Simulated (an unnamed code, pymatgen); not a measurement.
## From a powder pattern to the unit cell

Radiation: neutrons of λ = 1.594 Å (absorption by Ir left out). One phase. It contains Ir, Zn and Cl. Its calculated density is 4.45 g/cm³.

Simulated with pymatgen: kinematic powder neutron diffraction, constant wavelength, bound coherent scattering lengths of natural elements, Lorentz factor 1/(sin² θ cos θ), nuclear scattering alone; isotropic B of 0.23 Å² (Ir), 0.32 Å² (Zn) and 0.38 Å² (Cl). In this Laue class inequivalent planes fall at the same angle; a line is named by one strong member, which may differ between radiations. Listed are all lines between 0° and 45°, the first 10.

| 2θ (°) | d (Å) | I |
| --- | --- | --- |
| 16.880 | 5.4300 | 1.3 |
| 18.234 | 5.0298 | 4.8 |
| 20.703 | 4.4354 | 18.8 |
| 28.601 | 3.2266 | 6.3 |
| 30.264 | 3.0532 | 3.9 |
| 33.396 | 2.7739 | 0.1 |
| 34.141 | 2.7150 | 12.0 |
| 34.852 | 2.6613 | 100.0 |
| 36.952 | 2.5149 | 3.0 |
| 42.124 | 2.2177 | 5.6 |

**Task.** Index the lines, give the cell and say what the absences tell of the space group.

The lines index on hexagonal axes, where 1/d² = 4(h² + hk + k²)/(3a²) + l²/c². Least squares over the listed lines gives 4/(3a²) = 0.035758 and 1/c² = 0.003768 Å⁻².

```
2θ (°)  1/d² obs  hkl  1/d² calc
16.880   0.03391  003    0.03391
18.234   0.03953  101    0.03953
20.703   0.05083  012    0.05083
28.601   0.09605  104    0.09605
30.264   0.10728  110    0.10727
33.396   0.12997  015    0.12997
34.141   0.13566  006    0.13566
34.852   0.14119  113    0.14119
36.952   0.15811  202    0.15811
42.124   0.20332  024    0.20333
```

Cell: a = 6.1063 Å, c = 16.2903 Å; volume 526.0 Å³.

All indices obey -h+k+l=3n, so the lattice is rhombohedrally centred (R). The space group sets no further condition on zones or rows. Absences alone leave R3, R-3, R32, R3m and R-3m; intensities must choose among them.

The cell's mass is ρV/1.6605 = 1411 u, which 3 × ZnIrCl6 (470.34 u each) matches.

The pattern was computed from this structure, ZnIrCl6, R-3 (no. 148):

```
site  atom       x       y       z
  3a    Ir       0       0       0
  3b    Zn     1/3     2/3     1/6
 18f    Cl  0.9829  0.6491  0.2516
```

The structure is made up (other elements in a known structure type) and was relaxed with DFT (PBE) in that symmetry; it need not be stable.

What the underlying runs cost (ZnIrCl6), all on 4 threads of Intel Xeon Platinum 8581C at 2.10GHz (Emerald Rapids), shared host:

| program | run | level | atoms | k-mesh | cutoff | wall time |
| --- | --- | --- | --- | --- | --- | --- |
| pymatgen | neutron powder pattern | – | – | – | – | 1.2 s |
| unnamed code | cell relaxation | PBE | 8 | 5×5×5 | 420 eV | 13 s |

[Logs are printed without paths, hosts, clocks, repeated set-up lines and the standing remarks that a program may print on its own settings, such as how far it seeks lower states.]

[A formula made up here can match a known compound.]
